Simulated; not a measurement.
# Quasiparticle gap of CsH (rocksalt (001) film, 2 layers), part 2 of 2

Wanted: the fundamental gap of CsH (rocksalt (001) film, 2 layers) with a many-body correction, and what it costs.

LDA, then G0W0 on it, plane waves, PAW. Known limits of the many-body steps: not at the basis limit; coarse mesh for a sheet; no spin-orbit coupling.

So far. Step 3 (The LDA band structure): The gap is direct, at (0.450, 0.000, 0.000).

### 4. The quasiparticle correction

G0W0 replaces the xc potential by the self-energy, built once from these orbitals. Only a window of levels is corrected, while the sums run over the empty bands that the input names. This step takes PAW set soft_1 files.

This step: G0W0 on LDA, plane waves, PAW; PAW set soft_1.

Contents of input.yaml:

```yaml
crystal:
  lattice:
    - [4.5085128368, 0.0, 0.0]
    - [0.0, 4.5085128368, 0.0]
    - [0.0, 0.0, 29.3]
  atoms:
    - { symbol: Cs, position: [0.0, 0.0, 0.4478882943] }
    - { symbol: H, position: [0.5, 0.5, 0.4520930611] }
    - { symbol: Cs, position: [0.5, 0.5, 0.5521117057] }
    - { symbol: H, position: [0.0, 0.0, 0.5479069389] }
  periodic: [true, true, false]
kpoints:
  mp_grid: { grid: [4, 4, 1] }
hamiltonian:
  xc: lda
  pseudopotentials: { kind: paw, paw: { folder: soft_1 }, xc_functional: pbe }
scf:
  occupations: { method: fixed }
  convergence: { dr2_threshold: 1.0e-10 }
gw:
  n_empty_bands: 708
  ecut_chi: 65.0
  qp_bands: [v2, c2]
  qp_kpoints: band_edges
  screening: { model: contour_deformation }
```

Started as:

```
$ dft run input.yaml --threads 2 --pin off --max-ram 92160MiB --backend cuda --events-out ev --progress --plain --runs-dir out --devices 1 --max-vram 13GiB
```

Numbers of over 12 decimals in the logs are rounded to 6 here.

What it wrote:

```text
GPUs: using 1 of 1 available (devices: 1).
[...]
GPU FFT provider: cuFFT
GPU libraries: cuBLAS 13.8.2, cuFFT 12.4.0, cuSOLVER 12.3.4
Crystal: 4 atoms, lattice volume = 595.572 Å³
Basis set: ecut = 420 eV, 11681 PW (Γ)
Bands: 14, of which v1, the nominal top of the filled ones, is band 10 counted from 1 (9 counted from 0)
Symmetry: 16 space group operations
[...]
k-points: 6 of 16
[...]
GPU buffer pool allocated for 204800 grid points (all kernels)
[...]
SCF iter   1: F=—  HF=-11043.617857 eV  |F-HF|=—  |Δ(HF+E_count)|=         —  Δρ=2.00e-2  dr2=5.08e0  ethr=3.10e-3  ⟨swp⟩=7.0  Hψ=516  notcnv=0  defer=11
[...]
SCF iter   9: F=-11041.644074 eV  HF=-11041.644074 eV  |F-HF|=7.28e-12  |Δ(HF+E_count)|=  8.73e-10  Δρ=5.02e-8  dr2=1.54e-11  ethr=1.00e-12  ⟨swp⟩=13.3  Hψ=666  notcnv=0
SCF 1 converged in 9 iterations: F = -11041.644074 eV  dr2 = 1.54e-11
[...]
the band table was solved once the SCF had ended and its energy, with any forces and stress, was formed, with the checks that follow a solve (778 applications of the Hamiltonian). They found nothing against the state; the energy, forces and stress were not computed again (output.eigenvalues in the input reference)
[...]
G₀W₀ screening: q 1/6
[... further progress lines ...]
SCF converged after 9 iterations
Free energy (F): -11041.644074 eV
[...]
Internal energy: -11041.644074 eV  (E = F + TS)
E sigma→0 (E₀):  -11041.644074 eV
Fermi energy:    -3.399529 eV
[...]
--- Band table (eV; the first three rows and the last of 6) ---
  k-point 0: bands = [... 6 lower, -11.2870, -11.2870, -4.6881, -4.2790, -0.8597 (-0.8604°), -0.5469 (-0.5501°), -0.0502, 0.4878]
  k-point 1: bands = [... 6 lower, -11.4140, -11.2901, -4.1396, -3.8354, -0.7475 (-0.7476°), -0.2032 (-0.2049°), 0.1843, 0.4335]
  k-point 2: bands = [... 6 lower, -11.3301, -11.3301, -3.3995, -3.3995, -0.8035, -0.8035, 0.4413, 0.4413]
  k-point 5: bands = [... 6 lower, -11.6016, -11.6016, -4.1324, -4.1324, 0.1351, 0.1351, 1.4768, 1.4768]
  ° read free of the cell's end (the report's vacuum.weakly_bound_levels)
--- G₀W₀: contour deformation, 6 samples at zero and on the imaginary axis and 1 off it, 16 q-points, 708 empty bands' worth ---
  eigenvalues of the whole cell's RPA ε∞ on this k-mesh (on a slab, of 1 + 4πα/V) = 1.1509, 1.4660, 1.4660; static W/v taken at q = 0 is 0.778427
  gw.qp_kpoints: band_edges: 5 of 6 stored k-points solved, in 1 pass; an edge of the gap read off the rows below is read off those points alone
    valence top: of the k-points left out ik 5 came nearest to being solved in a further pass, in band 9 (counted from 1, as in the quasiparticle table): it holds the edge there only if its correction is more favourable than any solved in that band by at least 0.640 eV; those differ by 0.093 eV
    conduction bottom: of the k-points left out ik 5 came nearest to being solved in a further pass, in band 12 (counted from 1, as in the quasiparticle table): it holds the edge there only if its correction is more favourable than any solved in that band by at least 0.822 eV; those differ by 0.740 eV
  `?` marks the rows in doubt; gw_qp.tsv's column doubts and the gw_qp event give each row's grounds
    ik  band        ε_KS         Σx   Σc(E_QP)       V_xc       Z   E_QP_lin       E_QP  E_QP is
     0     9     -4.6881   -12.4475     2.0057    -9.0965  0.7246    -6.1602    -6.0336  root ?
     0    10     -4.2790   -12.8274     2.0621    -9.3569  0.7271    -5.8058    -5.6874  root ?
     0    11     -0.8597    -1.2689    -1.3562    -3.3229  0.8846    -0.1526    -0.1619  root
     0    12     -0.5469    -1.0761    -1.0812    -2.6823  0.8943    -0.0168    -0.0219  root
     1     9     -4.1396   -12.8821     1.8017    -9.7011  0.7417    -5.6149    -5.5188  root
     1    10     -3.8354   -13.1617     1.8903    -9.8458  0.7400    -5.3570    -5.2610  root
     1    11     -0.7475    -2.0718    -1.8694    -4.8858  0.8611     0.2171     0.1971  root
     1    12     -0.2032    -1.2418    -1.2552    -3.1154  0.8839     0.4233     0.4153  root
     2     9     -3.3995   -13.6973     1.7875   -10.4713  0.7495    -4.9185    -4.8380  root
     2    10     -3.3995   -13.6973     1.7875   -10.4713  0.7495    -4.9185    -4.8380  root
     2    11     -0.8035    -3.2131    -2.6198    -7.0664  0.8342     0.4695     0.4301  root
     2    12     -0.8035    -3.2131    -2.6198    -7.0664  0.8342     0.4695     0.4301  root
     3     9     -3.9515   -13.1775     1.8624    -9.9006  0.7416    -5.4603    -5.3659  root
     3    10     -3.7505   -13.3691     1.9228   -10.0044  0.7400    -5.2877    -5.1923  root
     3    11     -0.3918    -1.8480    -1.8517    -4.6441  0.8630     0.5736     0.5526  root
     3    12      0.0615    -1.7980    -1.7408    -4.3947  0.8623     0.9365     0.9173  root
     4     9     -3.7890   -13.2498     1.9082    -9.9072  0.7397    -5.3194    -5.2234  root
     4    10     -3.7890   -13.2498     1.9082    -9.9072  0.7397    -5.3194    -5.2234  root
     4    11     -0.1389    -3.2924    -2.7229    -7.2801  0.8278     1.1755     1.1259  root
     4    12     -0.1389    -3.2924    -2.7229    -7.2801  0.8278     1.1755     1.1259  root
```

Wall time 30 s (1 × NVIDIA H100 80GB HBM3 (shared by 6 runs) with 2 threads of AMD EPYC 7R13 (Zen 3), shared host); peak memory 2.5 GiB; 47 s of CPU time.

This step gave:

- bands summed: 718
- plane waves in the screening matrix: 679
- q-points in the mesh: 16
- G0W0 gap on the mesh: 4.676 eV
- k of the valence top: 0, -0.5, 0
- k of the conduction bottom: 0, 0, 0
- starting gap on the mesh: 2.540 eV
- Z at the valence top: 0.7495
- Z at the conduction bottom: 0.8846
- least direct G0W0 gap on the computed points: 5.268 eV

The gap on the mesh goes from 2.54 eV to 4.68 eV, a correction of +2.14 eV. Between the two edge states, bare exchange in place of the xc potential would open the gap by 5.28 eV, and correlation takes back 3.14 eV.

Limits: finite bands, cutoff and mesh; coarse mesh for a sheet; no spin-orbit coupling. v1 is the top filled band, c1 the lowest empty one. Levels before and after the correction, in eV, zero at the valence-band top of each column:

```tsv
	conduction bottom	valence top
Kohn-Sham	2.54	0.00
G0W0	4.68	0.00
```

```tsv
	level	occupation	energy (eV)
Kohn-Sham	Γ v2	2	-1.289
Kohn-Sham	Γ v1	2	-0.879
Kohn-Sham	Γ c1	0	2.540
Kohn-Sham	Γ c2	0	2.853
Kohn-Sham	(0 -0.5 0) v2-v1	2	0.000
Kohn-Sham	(0 -0.5 0) c1-c2	0	2.596
G0W0	Γ v2	2	-1.196
G0W0	Γ v1	2	-0.849
G0W0	Γ c1	0	4.676
G0W0	Γ c2	0	4.816
G0W0	(0 -0.5 0) v2-v1	2	0.000
G0W0	(0 -0.5 0) c1-c2	0	5.268
```

The parts of the quasiparticle energy at the two band edges (eV; QP = start + Σx + Σc − Vxc):

```tsv
run	edge	start	Σx	Σc	Vxc	Z	QP
G0W0	valence top	-3.40	-13.70	1.79	-10.47	0.75	-4.84
G0W0	conduction bottom	-0.86	-1.27	-1.36	-3.32	0.88	-0.16
```

The mesh misses an edge: the LDA gap is 2.54 eV on it and 2.53 eV over path and its own mesh together. Taking the shift of +2.14 eV as rigid gives 4.67 eV for the zone.

### 5. What spin-orbit coupling does to the gap

Spin-orbit coupling can split or shift the edges; a non-collinear run measures by how much.

This step: DFT, LDA with spin-orbit coupling, plane waves, PAW; PAW set soft_1.

Contents of input.yaml:

```yaml
crystal:
  lattice:
    - [4.5085128368, 0.0, 0.0]
    - [0.0, 4.5085128368, 0.0]
    - [0.0, 0.0, 29.3]
  atoms:
    - { symbol: Cs, position: [0.0, 0.0, 0.4478882943] }
    - { symbol: H, position: [0.5, 0.5, 0.4520930611] }
    - { symbol: Cs, position: [0.5, 0.5, 0.5521117057] }
    - { symbol: H, position: [0.0, 0.0, 0.5479069389] }
  periodic: [true, true, false]
kpoints:
  mp_grid: { grid: [4, 4, 1] }
  band_path:
    path:
      - [0.0, 0.0, 0.0]
      - [0.5, 0.0, 0.0]
      - [0.5, 0.5, 0.0]
      - [0.0, 0.5, 0.0]
      - [0.45, 0.0, 0.0]
    npoints: 1
hamiltonian:
  xc: lda
  pseudopotentials: { kind: paw_fr, paw: { folder: soft_1 }, xc_functional: pbe }
scf:
  occupations: { method: fixed }
  n_extra_bands: 10
magnetization:
  noncollinear: true
  spin_orbit: true
output:
  eigenvalues: true
  forces: true
  stress: true
```

What it wrote:

```text
[...]
GPUs: using 1 of 1 available (devices: 1).
[...]
non-collinear run that drives no moment, with spin-orbit: no starting moment large enough to seed its density (crystal.atoms[].spin), no starting occupations that ask for one, no magnetisation constraint and no magnetic field, so the semilocal B_xc is pinned to zero
[...]
GPU FFT provider: cuFFT
GPU libraries: cuBLAS 13.8.2, cuFFT 12.4.0, cuSOLVER 12.3.4
Crystal: 4 atoms, lattice volume = 595.572 Å³
Basis set: ecut = 420 eV, 11681 PW (Γ)
Bands: 30, of which v1, the nominal top of the filled ones, is band 20 counted from 1 (19 counted from 0)
Symmetry: 16 space group operations + 16 with time reversal
[...]
k-points: 6 of 16
Projection manifold: j_resolved (fully-relativistic pseudo-atomic orbitals)
[...]
GPU buffer pool allocated for 204800 grid points (all kernels)
[...]
SCF iter   1: F=—  HF=-11051.832099 eV  |F-HF|=—  |Δ(HF+E_count)|=         —  Δρ=2.00e-2  dr2=5.09e0  dr2_m=0.00e0 (ungated)  ethr=3.10e-3  |M|=0.00e0 ∫|m|=0.00e0 μB  |m|>n=0.0e0 m-floor=0.0e0 τ_xc=0.0e0  β_m=0.30  ⟨swp⟩=9.2  Hψ=503  notcnv=0  defer=34
[...]
spin=Noncollinear: Resta preconditioning applied to the charge; magnetization (m_x, m_y, m_z) channels mix plain (no charge-response kernel on spin).
SCF iter   2: F=—  HF=-11050.345629 eV  |F-HF|=—  |Δ(HF+E_count)|=    1.49e0  Δρ=9.46e-3  dr2=1.38e0  dr2_m=0.00e0 (ungated)  ethr=3.10e-3  |M|=0.00e0 ∫|m|=0.00e0 μB  |m|>n=0.0e0 m-floor=0.0e0 τ_xc=0.0e0  β_m=0.46  ⟨swp⟩=4.5  Hψ=211  notcnv=0  defer=32
[...]
SCF iter   7: F=-11049.850933 eV  HF=-11049.850933 eV  |F-HF|=1.00e-8  |Δ(HF+E_count)|=   1.13e-6  Δρ=2.33e-6  dr2=3.68e-8  dr2_m=0.00e0 (ungated)  ethr=5.00e-10  |M|=0.00e0 ∫|m|=0.00e0 μB  |m|>n=0.0e0 m-floor=0.0e0 τ_xc=0.0e0  ⟨swp⟩=27.7  Hψ=1133  notcnv=0
SCF 1 converged in 7 iterations: F = -11049.850933 eV  dr2 = 3.68e-8
[...]
SCF converged after 7 iterations
Magnetization: |M| = 0.0000 μB,  M = (+0.0000, +0.0000, +0.0000) μB
Absolute magnetization: 0.0000 μB (∫|m|)
  site 0: m = (+0.0000, +0.0000, +0.0000) μB, |m| = 0.0000 μB  (R = 1.21 Å)
  site 1: m = (+0.0000, +0.0000, +0.0000) μB, |m| = 0.0000 μB  (R = 1.21 Å)
  site 2: m = (+0.0000, +0.0000, +0.0000) μB, |m| = 0.0000 μB  (R = 1.21 Å)
  site 3: m = (+0.0000, +0.0000, +0.0000) μB, |m| = 0.0000 μB  (R = 1.21 Å)
Free energy (F): -11049.850933 eV
[...]
Internal energy: -11049.850933 eV  (E = F + TS)
E sigma→0 (E₀):  -11049.850933 eV
Fermi energy:    -3.401139 eV
[...]
--- Forces (eV/Å), atoms counted from 1 ---
  atom   1  Cs     0.00000000     0.00000000     0.00357024
  atom   2  H      0.00000000     0.00000000     0.00693952
  atom   3  Cs     0.00000000     0.00000000    -0.00357024
  atom   4  H      0.00000000     0.00000000    -0.00693952
  max |Σ_I F_I| component: 8.67e-19 eV/Å
--- 2D stress c σ (N/m, compression-positive) ---
       -1.125619       0.000000       0.000000
        0.000000      -1.125619       0.000000
        0.000000       0.000000       0.000000
  P = ½ c Tr σ = -1.1256 N/m
--- Band table (eV; the first three rows and the last of 6) ---
  k-point 0: bands = [... 16 lower, -4.6893, -4.6893, -4.2811, -4.2811, -0.8623 (-0.8630°), -0.8623 (-0.8630°), -0.5504 (-0.5535°), -0.5504 (-0.5535°), ... 6 higher]
  k-point 1: bands = [... 16 lower, -4.1399, -4.1399, -3.8375, -3.8375, -0.7499 (-0.7500°), -0.7499 (-0.7500°), -0.2088 (-0.2105°), -0.2088 (-0.2105°), ... 6 higher]
  k-point 2: bands = [... 16 lower, -3.4011, -3.4011, -3.4011, -3.4011, -0.8050, -0.8050, -0.8050, -0.8050, ... 6 higher]
  k-point 5: bands = [... 16 lower, -4.1355, -4.1355, -4.1355, -4.1355, 0.1318, 0.1318, 0.1318, 0.1318, ... 6 higher]
  ° read free of the cell's end (the report's vacuum.weakly_bound_levels)
```

Elapsed: 7.8 s, on 1 × NVIDIA H100 80GB HBM3 (shared by 6 runs) with 2 threads; peak memory 1 GiB; 12 s of CPU time.

This step gave:

| Property | Result |
| --- | --- |
| gap | 2.530 eV |
| valence top at | k = (0.450, 0.000, 0.000) |
| conduction bottom at | k = (0.450, 0.000, 0.000) |
| least direct gap | 2.530 eV |
| cell height | 29.30 Å |
| thickness between outer atoms | 3.054 Å |
| ionisation potential (top face) | 3.394 eV |
| electron affinity (top face) | 0.8640 eV |

The gap is that of LDA.

With spin-orbit coupling the LDA gap goes from 2.530 eV to 2.530 eV, a change of +0.0004 eV, read at the same corners and edge points and on the mesh. Added to the G0W0 gap, 4.666 eV (4.676 eV on the mesh, less 0.010 eV for edges off it), it gives 4.667 eV.

### 6. Summary of results

```
LDA gap                              : 2.53 eV, direct
G0W0 gap on the mesh                 : 4.68 eV, from k = (0.000, -0.500, 0.000) to k = Γ
G0W0 gap over the zone (rigid shift) : 4.67 eV
with the spin-orbit change           : 4.67 eV
GW settings                          : 4×4×1 mesh, 708 empty bands, screening to 65 eV, PAW set soft_1 files
known limits                         : not at the basis limit; coarse mesh for a sheet
```

**Reading.** G0W0 changes the gap by +2.14 eV, from 2.54 eV to 4.68 eV on the mesh: the valence edge shifts by −1.44 eV and the conduction edge by +0.70 eV on the run's own scale; in a sheet such absolute shifts are far from their band limit. Z is 0.75 and 0.88 at the edges, as usual for well-defined quasiparticles. The GW step took 30 s, about 3.0 times the 9.9 s of the LDA step. The run is at finite bands, cutoff and mesh; with a second rung (302 bands and 36 eV gave 4.52 eV, 718 bands and 65 eV 4.68 eV), a line in one over the bands estimates the limit at 4.79 eV on this mesh. In a film the band edges may be surface states, so its gap need not approach the bulk's. At these cutoffs the gaps of films stand short of the band limit, often by tenths of an eV, while the trend with thickness is less touched. The mesh in the plane is coarse for a sheet; gap and any exciton binding can still move on denser ones.

[Paths, hosts, dates, memory and timing lines, banners, echoed tables and standing remarks are left out of the program output.]

[Logs are printed without paths, hosts, clocks, repeated set-up lines and the standing remarks that a program may print on its own settings, such as how far it seeks lower states.]

[Runs of the session that timed out or met a known fault of the program may be left out.]

[Cells called generated may have been cut or substituted from an entry of the Crystallography Open Database or the Materials Project.]

[Hosts, paths, dates, database ids (printed as entryN), source tags and the programs' standing remarks are cut or masked in the printed files.]
